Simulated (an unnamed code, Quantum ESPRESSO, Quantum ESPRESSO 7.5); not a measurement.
## puckered PAs, 1 layer: capacitance across a vacuum gap

How does the Fermi level of puckered PAs, 1 layer move as charge is added against a counter-electrode?

Calculated with Quantum ESPRESSO 7.5; plane-wave DFT, LDA, GBRV ultrasoft pseudopotentials (geometry by the unnamed code with PAW datasets; geometry under PBE).

## (1) Set-up

The cell holds 4 atoms: 2 P and 2 As. Cell: a = 4.690 Å, b = 3.500 Å, c = 18.360 Å, α = 90.0°, β = 90.0°, γ = 90.0°. It derives from PAs. Vacuum lies along c.

## (2) Geometry from the unnamed code

The geometry comes first, from a plane-wave PAW code, so that the later runs on this slab share one structure.

input.yaml reads:

```yaml
crystal:
  lattice:
    - [4.69, 0.0, 0.0]
    - [0.0, 3.5, 0.0]
    - [0.0, 0.0, 18.36]
  atoms:
    - { symbol: P, position: [0.09, 0.0, 0.4357298475] }
    - { symbol: As, position: [0.41, 0.5, 0.4411764706] }
    - { symbol: As, position: [0.91, 0.0, 0.5588235294] }
    - { symbol: P, position: [0.59, 0.5, 0.5642701525] }
kpoints:
  mp_grid: { grid: [8, 8, 1] }
hamiltonian:
  xc: pbe
scf:
  occupations: { method: fermi_dirac, width: 0.05 }
  convergence: { dr2_threshold: 1.0e-08 }
efield:
  axis: 3
  dipole_correction: true
  ramp_position: 0.97
  ramp_width: 0.04
relax:
  f_tol: 0.01
  cell: { fix: [c, alpha, beta] }
output:
  write_potential: true
  write_density: true
  volumetric_format: npy
```

Started as:

```
$ dft run input.yaml --threads 4 --pin off --max-ram 8192MiB --backend cpu --events-out ev --progress --plain --runs-dir out
```

Numbers of over 12 decimals in the logs are rounded to 6 here.

What it wrote:

```text
Warning: relax.cell: scf.convergence.dr2_threshold = 1e-8 eV is looser than the 4e-10 eV advised for a relaxation that steers and ends on the stress (1e-10 eV for each atom of the cell: 4). What an SCF threshold leaves in a stress goes as its square root, and in the free energy as the threshold itself, and one threshold admits the most on a small cell: [figures from the program's tests cut] Set scf.convergence.dr2_threshold to 4e-10 eV or tighter. The threshold is an SCF's pass mark: one that does not reach it within its budget of iterations ends unconverged, or closes short of it on a stop that the run arms, and scf.convergence.dr2_threshold's page says what that costs each kind of run
Engine: dft, aarch64-unknown-linux-gnu
Pseudopotentials: kind: paw
Pseudopotential: P, paw, valence charge 5, recommended cutoff 420 eV (normal), P.paw
Pseudopotential: As, paw, valence charge 15, recommended cutoff 420 eV (normal), As.paw
Functional definition: PBE
  parameter kappa = 0.804
  parameter beta = 0.066725
  exchange = pbe_x(kappa = kappa, mu = beta*pi^2/3)
  correlation = pbe_c(beta = beta)
Crystal: 4 atoms, lattice volume = 301.379 Å³
Basis set: ecut = 420 eV, 5861 PW (Γ), exchange–correlation on 64×48×250 points (8 copies of the dense FFT grid, shifted against one another)
Bands: 24, of which v1, the nominal top of the filled ones, is band 20 counted from 1 (19 counted from 0)
Symmetry: 2 space group operations
k-points: 25 of 64 (time reversal used)
Non-local potential: P, projectors of the file, l = 0: 2, l = 1: 2, l = 2: 2
Non-local potential: As, projectors of the file, l = 0: 2, l = 1: 2, l = 2: 3, l = 3: 1
PAW form: soft (Blöchl's): semilocal exchange-correlation on the pseudo side does not see the compensation charge
PAW one-centre angular grid: P, 110 points (default); XC on 64 Gauss nodes
PAW one-centre angular grid: As, 590 points (default); XC on 64 Gauss nodes
Initial density: superposition of atomic densities (neutral atoms: chi_scale 0, normalization atom), corrected by the library's trained network
Initial wavefunctions: pseudopotential atomic-orbital guess
Functional: x = pbe(κ = 0.804, μ = 0.219515), c = pbe(β = 0.066725)
SCF iter   1: F=—  HF=-11223.220677 eV  |F-HF|=—  |Δ(HF+E_count)|=         —  Δρ=1.60e-3  dr2=1.67e-2  ethr=1.77e-3  p=-0.000 e·Å  D=-2.03e-5 V/Å  ΔV_dip=0.00 eV  dr2_dipole=8.98e-12  V_vac-E_F(+/−)=4.34/4.34 eV  ⟨swp⟩=8.1  Hψ=3259  notcnv=0
efield: sawtooth ramp at fractional position 0.9700 (set: `efield.ramp_position`, or a place that a band, a saddle search or an elastic batch's reference lends), width 0.0400; the density the first Hamiltonian is built on has a dipole p = -0.000 e·Å; the dipole correction subtracts the counter field D = -2.03e-5 V/Å, which shifts the + side's vacuum level by +0.00 eV against the − side's; the planar-averaged density in the ramp window peaks in size at 1.4e-6 e/Å³
preconditioner: auto → Resta (q_TF=auto, 1.949 Å⁻¹)  ε∞=2.3  [insulator: Δε(μ)=0.732 eV  Ē_g=8.543 eV  σ=0.050 eV  W_gap=1.00  n_scr=38 (ndim 8)  ℏωp=9.6 eV  f_vac=0.663  D(μ)=0.00/eV (n_scr^D=0)  ε∞_Penn≈2.3  vacuum switching on, ρ_ref=5.3e-3 e/Å³]
SCF iter   2: F=—  HF=-11223.219192 eV  |F-HF|=—  |Δ(HF+E_count)|=   1.49e-3  Δρ=6.05e-4  dr2=9.61e-4  ethr=4.16e-5  p=-0.000 e·Å  D=-1.54e-5 V/Å  ΔV_dip=0.00 eV  dr2_dipole=2.44e-10  V_vac-E_F(+/−)=4.41/4.41 eV  ⟨swp⟩=2.8  Hψ=1204  notcnv=0
SCF iter   3: F=—  HF=-11223.219406 eV  |F-HF|=—  |Δ(HF+E_count)|=   2.15e-4  Δρ=2.78e-4  dr2=1.86e-4  ethr=2.40e-6  p=-0.000 e·Å  D=-8.26e-6 V/Å  ΔV_dip=0.00 eV  dr2_dipole=4.91e-10  V_vac-E_F(+/−)=4.42/4.42 eV  ⟨swp⟩=2.0  Hψ=777  notcnv=0
SCF iter   4: F=—  HF=-11223.219552 eV  |F-HF|=—  |Δ(HF+E_count)|=   1.46e-4  Δρ=6.71e-5  dr2=1.61e-5  ethr=4.65e-7  p=0.000 e·Å  D=4.20e-6 V/Å  ΔV_dip=-0.00 eV  dr2_dipole=1.52e-9  V_vac-E_F(+/−)=4.44/4.44 eV  ⟨swp⟩=2.0  Hψ=852  notcnv=0
SCF iter   5: F=—  HF=-11223.219583 eV  |F-HF|=—  |Δ(HF+E_count)|=   3.12e-5  Δρ=1.94e-5  dr2=1.57e-6  ethr=4.03e-8  p=-0.000 e·Å  D=-8.21e-6 V/Å  ΔV_dip=0.00 eV  dr2_dipole=5.73e-9  V_vac-E_F(+/−)=4.44/4.44 eV  ⟨swp⟩=2.2  Hψ=1129  notcnv=0
SCF iter   6: F=—  HF=-11223.219574 eV  |F-HF|=—  |Δ(HF+E_count)|=   9.32e-6  Δρ=6.23e-6  dr2=1.84e-7  ethr=3.92e-9  p=0.000 e·Å  D=1.73e-5 V/Å  ΔV_dip=-0.00 eV  dr2_dipole=2.35e-8  V_vac-E_F(+/−)=4.44/4.44 eV  ⟨swp⟩=2.0  Hψ=1100  notcnv=0
SCF iter   7: F=—  HF=-11223.219574 eV  |F-HF|=—  |Δ(HF+E_count)|=   1.26e-7  Δρ=3.77e-6  dr2=3.61e-7  ethr=4.60e-10  p=-0.000 e·Å  D=-3.67e-5 V/Å  ΔV_dip=0.00 eV  dr2_dipole=1.01e-7  V_vac-E_F(+/−)=4.44/4.44 eV  ⟨swp⟩=3.3  Hψ=1244  notcnv=0
SCF iter   8: F=-11223.219574 eV  HF=-11223.219574 eV  |F-HF|=4.88e-9  |Δ(HF+E_count)|=   4.55e-8  Δρ=1.32e-6  dr2=3.69e-9  ethr=2.50e-11  p=0.000 e·Å  D=1.06e-6 V/Å  ΔV_dip=-0.00 eV  dr2_dipole=9.95e-11  V_vac-E_F(+/−)=4.44/4.44 eV  ⟨swp⟩=8.5  Hψ=4132  notcnv=0
SCF 1 converged in 8 iterations: F = -11223.219574 eV  dr2 = 3.69e-9
  greatest PAW one-centre occupation: 0.999 electrons in one spin orbital (limit 2), on the As atom at site 1 (counted from 0), in its partial waves of l = 2
relax step   1: F+E_penalty+E_count = -11223.21957409 eV  Δ(F+E_penalty+E_count) = +0.000e0 eV  max|allowed force component| = 1.023e0 eV/Å  Δτ_max = 0.0000 Å  P = +0.674 GPa  Ω = 301.379 Å³  fix = [c, alpha, beta]  reactions: c -0.107 GPa; beta -0.000 GPa/rad  (8 SCF iters, accepted)
Crystal: 4 atoms, lattice volume = 295.966 Å³
Basis set: ecut = 420 eV, 5789 PW (Γ), exchange–correlation on 64×48×250 points (8 copies of the dense FFT grid, shifted against one another)
Initial density: handed on by an earlier stage of this run
Initial wavefunctions: those handed on with the density
iter 1 solved again at ethr=4.67e-5 eV; its pass at ethr=3.10e-3 eV (dr2=1.87e-2 eV) is discarded
SCF iter   1: F=—  HF=-11223.313343 eV  |F-HF|=—  |Δ(HF+E_count)|=         —  Δρ=3.04e-3  dr2=1.94e-2  ethr=4.67e-5  p=0.000 e·Å  D=1.28e-6 V/Å  ΔV_dip=-0.00 eV  dr2_dipole=9.27e-11  V_vac-E_F(+/−)=4.58/4.58 eV  ⟨swp⟩=2.0  Hψ=4083  notcnv=0
efield: sawtooth ramp at fractional position 0.9700 (set: `efield.ramp_position`, or a place that a band, a saddle search or an elastic batch's reference lends), width 0.0400; the density the first Hamiltonian is built on has a dipole p = 0.000 e·Å; the dipole correction subtracts the counter field D = 1.28e-6 V/Å, which shifts the + side's vacuum level by -0.00 eV against the − side's; the planar-averaged density in the ramp window peaks in size at 7.9e-8 e/Å³
[...]
SCF iter   8: F=-11223.336080 eV  HF=-11223.336080 eV  |F-HF|=5.11e-9  |Δ(HF+E_count)|=   1.23e-9  Δρ=9.71e-7  dr2=7.58e-9  ethr=2.50e-11  p=0.000 e·Å  D=4.31e-6 V/Å  ΔV_dip=-0.00 eV  dr2_dipole=1.27e-9  V_vac-E_F(+/−)=4.44/4.44 eV  ⟨swp⟩=7.2  Hψ=4042  notcnv=0
SCF 3 converged in 8 iterations: F = -11223.336080 eV  dr2 = 7.58e-9
relax step   3: F+E_penalty+E_count = -11223.33608021 eV  Δ(F+E_penalty+E_count) = -2.586e-2 eV  max|allowed force component| = 1.173e-1 eV/Å  Δτ_max = 0.0212 Å  P = +0.053 GPa  Ω = 301.835 Å³  energy of the carried Pulay correction = -1.675e-5 eV  fix = [c, alpha, beta]  reactions: c -0.113 GPa; beta -0.000 GPa/rad  (8 SCF iters, accepted)
[...]
relax step   4: F+E_penalty+E_count = -11223.34160437 eV  Δ(F+E_penalty+E_count) = -5.524e-3 eV  max|allowed force component| = 5.503e-2 eV/Å  Δτ_max = 0.0219 Å  P = -0.039 GPa  Ω = 303.807 Å³  energy of the carried Pulay correction = -8.898e-5 eV  fix = [c, alpha, beta]  reactions: c +0.018 GPa; beta +0.000 GPa/rad  (7 SCF iters, accepted)
[...]
relax step   5: F+E_penalty+E_count = -11223.34529879 eV  Δ(F+E_penalty+E_count) = -3.694e-3 eV  max|allowed force component| = 1.370e-2 eV/Å  Δτ_max = 0.0307 Å  P = -0.001 GPa  Ω = 302.050 Å³  energy of the carried Pulay correction = -2.466e-5 eV  fix = [c, alpha, beta]  reactions: c -0.008 GPa; beta -0.000 GPa/rad  (9 SCF iters, accepted)
[...]
relax step   6: F+E_penalty+E_count = -11223.34544390 eV  Δ(F+E_penalty+E_count) = -1.451e-4 eV  max|allowed force component| = 2.235e-3 eV/Å  Δτ_max = 0.0054 Å  P = +0.001 GPa  Ω = 301.548 Å³  energy of the carried Pulay correction = -6.198e-6 eV  fix = [c, alpha, beta]  reactions: c -0.003 GPa; beta +0.000 GPa/rad  (7 SCF iters, accepted)
Initial wavefunctions: pseudopotential atomic-orbital guess (no wavefunctions were taken with the density)
iter 1 solved again at ethr=1.61e-6 eV; its pass at ethr=3.10e-3 eV (dr2=6.43e-4 eV) is discarded
SCF iter   1: F=—  HF=-11223.345470 eV  |F-HF|=—  |Δ(HF+E_count)|=         —  Δρ=1.93e-6  dr2=1.12e-8  ethr=1.61e-6  p=-0.000 e·Å  D=-4.59e-6 V/Å  ΔV_dip=0.00 eV  dr2_dipole=1.73e-9  V_vac-E_F(+/−)=4.40/4.40 eV  ⟨swp⟩=3.4  Hψ=4754  notcnv=0
efield: sawtooth ramp at fractional position 0.9700 (set: `efield.ramp_position`, or a place that a band, a saddle search or an elastic batch's reference lends), width 0.0400; the density the first Hamiltonian is built on has a dipole p = -0.000 e·Å; the dipole correction subtracts the counter field D = -4.59e-6 V/Å, which shifts the + side's vacuum level by +0.00 eV against the − side's; the planar-averaged density in the ramp window peaks in size at 1.7e-7 e/Å³
eigensolver tolerance schedule: the retry pair's looser diagonalisation over-reported the residual by 57644.90 of it (diagonalisation noise at an unbounded share of the residual, at the tolerance the schedule requests for it); recorded, not acted on — ethr = c·dr2/N_el stays at c = 1.0e-1
SCF iter   2: F=—  HF=-11223.345447 eV  |F-HF|=—  |Δ(HF+E_count)|=   2.26e-5  Δρ=1.27e-6  dr2=1.17e-8  ethr=2.79e-11  p=0.000 e·Å  D=5.61e-6 V/Å  ΔV_dip=-0.00 eV  dr2_dipole=2.20e-9  V_vac-E_F(+/−)=4.40/4.40 eV  ⟨swp⟩=4.6  Hψ=1873  notcnv=0
SCF iter   3: F=-11223.345449 eV  HF=-11223.345448 eV  |F-HF|=1.30e-6  |Δ(HF+E_count)|=   6.67e-7  Δρ=7.74e-7  dr2=1.22e-9  ethr=2.50e-11  p=-0.000 e·Å  D=-3.31e-7 V/Å  ΔV_dip=0.00 eV  dr2_dipole=2.60e-11  V_vac-E_F(+/−)=4.40/4.40 eV  ⟨swp⟩=8.9  Hψ=4264  notcnv=0
SCF 7 converged in 3 iterations: F = -11223.345449 eV  dr2 = 1.22e-9
relax step   7: F+E_penalty+E_count = -11223.34544916 eV  Δ(F+E_penalty+E_count) = -5.259e-6 eV  max|allowed force component| = 2.241e-3 eV/Å  Δτ_max = 0.0000 Å  P = +0.001 GPa  Ω = 301.548 Å³  fix = [c, alpha, beta]  reactions: c -0.003 GPa; beta +0.000 GPa/rad  stress off target by 1.17e-2 GPa on what of the cell is left free  SCF on the basis re-selected at this cell (its energy is not comparable with the rows above)  (3 SCF iters)
basis re-selected at this cell: Δ(F+E_penalty+E_count) = -5.259e-6 eV, ΔP = -0.000 GPa vs the last step (what re-selecting the basis moved, of the pressure what is left beyond the Pulay correction that the steps carried, after the strain that the cell walked since its last selection, with what the two solves' SCF thresholds leave and, on support functions, any second-order correction that the steps lacked; it is no m [...]
WARN: The input density's exchange-correlation potential varies sharply where the density is thin. Do not read a vacuum level from v_tot or v_xc, or from such a field of the output density. On a cell that repeats whose density bears no net charge and no dipole along the vacuum's axis use v_es (v_loc + v_h of the components); under efield.dipole_correction with no amplitude use v_es + v_field, which holds any external [...]
SCF converged after 3 iterations
Free energy (F): -11223.345449 eV
Harris-Foulkes:  -11223.345448 eV  (|F-HF|=1.30e-6)
Internal energy: -11223.345445 eV  (E = F + TS)
E sigma→0 (E₀):  -11223.345447 eV
Entropy (-TS):   -0.000004 eV (-0.001 meV/atom)
Fermi energy:    -0.760814 eV
Dipole field:    D = 0.000005 V/Å  (p = 0.000009 e·Å, saw-weighted, corrected)
Work function:   Φ+ = 4.3976 eV   Φ− = 4.3977 eV
Levels:          The Fermi level and band energies are counted from a zero that moves with the ramp; work functions are not
--- Per-component energies (eV) ---
  E_band       = -878.332970
  E_kinetic    = 341.902946
  E_local      = -19856.054166  (includes V_loc(G=0)·N_el)
  E_nonlocal   = -1272.892643
  E_hartree    = 9867.827481
  E_xc         = -279.171484
  E_vxc        = -276.823888  (∫ρ·V_xc dr)
  E_paw        = -4808.464896  (= ΣΔE_a)
  E_vpaw       = 449.883254  (= ΣTr[D̂ρ^β])
  E_aug_tail   = 0.000023  (compensation charges beyond the density's cutoff)
  E_efield     = 0.000000  (sawtooth field / dipole correction)
  E_vefield    = -0.000039  (∫n·V_field dr)
  E_ewald      = 4783.507294
  E_smearing   = -0.000004  (= −TS)
  E_closure    = 0.000000  (closes the sum)
  Σ components = -11223.345449   (vs F -11223.345449, Δ=0.00e0)
--- Forces (eV/Å), atoms counted from 1 ---
  atom   1  P      0.00120448    -0.00000000     0.00224024
  atom   2  As    -0.00118747     0.00000000     0.00040005
  atom   3  As    -0.00119135     0.00000000    -0.00041248
  atom   4  P      0.00117100    -0.00000000    -0.00222917
  max |Σ_I F_I| component: 3.34e-6 eV/Å
--- Stress (GPa, compression-positive) ---
       -0.005708      -0.000000      -0.000022
       -0.000000       0.011668       0.000000
       -0.000022       0.000000      -0.003025
  P = ⅓ Tr σ = 0.0010 GPa (0.010 kbar)
--- Band table (eV; the first three rows and the last of 25) ---
  k-point 0: bands = [... 16 lower, -4.0785, -2.7366, -2.5083, -1.2227, -0.3088, 0.7172, 1.3861, 2.0724]
  k-point 1: bands = [... 16 lower, -4.7742, -3.2162, -2.6620, -1.3234, -0.1541, 1.2263, 1.9362, 2.3062]
  k-point 2: bands = [... 16 lower, -4.6091, -3.8028, -2.6168, -1.6951, 0.1069, 0.2802, 1.9561, 2.0962]
  k-point 24: bands = [... 16 lower, -5.4589, -5.4589, -2.4085, -2.4085, 1.3482, 1.3482, 2.8771, 2.8771]
--- Relaxed structure (6 steps of the walk, 6 accepted, 1 SCFs on fresh bases) ---
  F+E_penalty+E_count = -11223.34544916 eV   max|allowed force component| = 2.241e-3 eV/Å   (the final SCF, on the basis selected at the relaxed cell)
  cell:  # Å, volume = 301.5479 Å³
    - [4.692172, 0, 0]
    - [0, 3.500335, 0]
    - [0, 0, 18.36]
  atoms:
    - { symbol: P, position: [0.079324, 0, 0.440665] }
    - { symbol: As, position: [0.420675, 0.5, 0.436070] }
    - { symbol: As, position: [0.920676, 0, 0.563930] }
    - { symbol: P, position: [0.579325, 0.5, 0.559335] }
```

It took 24 s on 4 threads of Arm Neoverse V2, shared host; peak memory 0.6 GiB; 91 s of CPU time.

Step by step:

| step | energy less that of the first step (eV) | largest force component (eV/Å) | pressure (GPa) | volume (Å³) |
| --- | --- | --- | --- | --- |
| 1 | 0.0000 | 1.0230 | 0.67 | 301.38 |
| 2 | -0.0906 | 0.2008 | 0.28 | 295.97 |
| 3 | -0.1165 | 0.1173 | 0.05 | 301.83 |
| 4 | -0.1220 | 0.0550 | -0.04 | 303.81 |
| 5 | -0.1257 | 0.0137 | 0.00 | 302.05 |
| 6 | -0.1259 | 0.0022 | 0.00 | 301.55 |
| 7* | -0.1259 | 0.0022 | 0.00 | 301.55 |

Relaxation steps marked * repeat the geometry before them on a plane-wave basis chosen anew for their cell, so energy and pressure can jump there.

| cell as run | before | after | change |
| --- | --- | --- | --- |
| a (Å) | 4.690 | 4.692 | +0.0 % |
| b (Å) | 3.500 | 3.500 | +0.0 % |

The atoms that moved most (Å, along periodic axes as changes of fractional coordinates times the final cell, across vacuum about the mean position):

| atom | dx | dy | dz | length |
| --- | --- | --- | --- | --- |
| As3 | 0.050 | 0.000 | 0.094 | 0.106 |
| As2 | 0.050 | 0.000 | -0.094 | 0.106 |
| P1 | -0.050 | 0.000 | 0.091 | 0.104 |
| P4 | -0.050 | 0.000 | -0.091 | 0.104 |

Final coordinates:

```xyz
4
Lattice="4.6922 0.0000 0.0000 0.0000 3.5003 0.0000 0.0000 0.0000 18.3600" Properties=species:S:1:pos:R:3
P     0.3722    0.0000    8.0906
As    1.9739    1.7502    8.0062
As    4.3200    0.0000   10.3538
P     2.7183    1.7502   10.2694
```

This step gave:

| Quantity | Value |
| --- | --- |
| free energy | -11223.3454 eV |
| Fermi energy | -0.7608 eV |
| gap by band count | 0.9140 eV |
| symmetry operations | 2 |
| dipole along the normal | 8.75e-6 e·Å |
| vacuum level at the upper face over a Fermi level inside the gap | 4.398 eV |
| vacuum level at the lower face over a Fermi level inside the gap | 4.398 eV |

[end of part 1 of 5]

[Logs are printed without paths, hosts, clocks, repeated set-up lines and the standing remarks that a program may print on its own settings, such as how far it seeks lower states.]

[Hosts, paths, dates, database ids (printed as entryN), source tags and the programs' standing remarks are cut or masked in the printed files.]

[Maps of the electrostatic potential energy from the unnamed code leave out the sawtooth potential of an applied field or a dipole correction, so their vacuum need not be flat; planar profiles and work functions include it.]
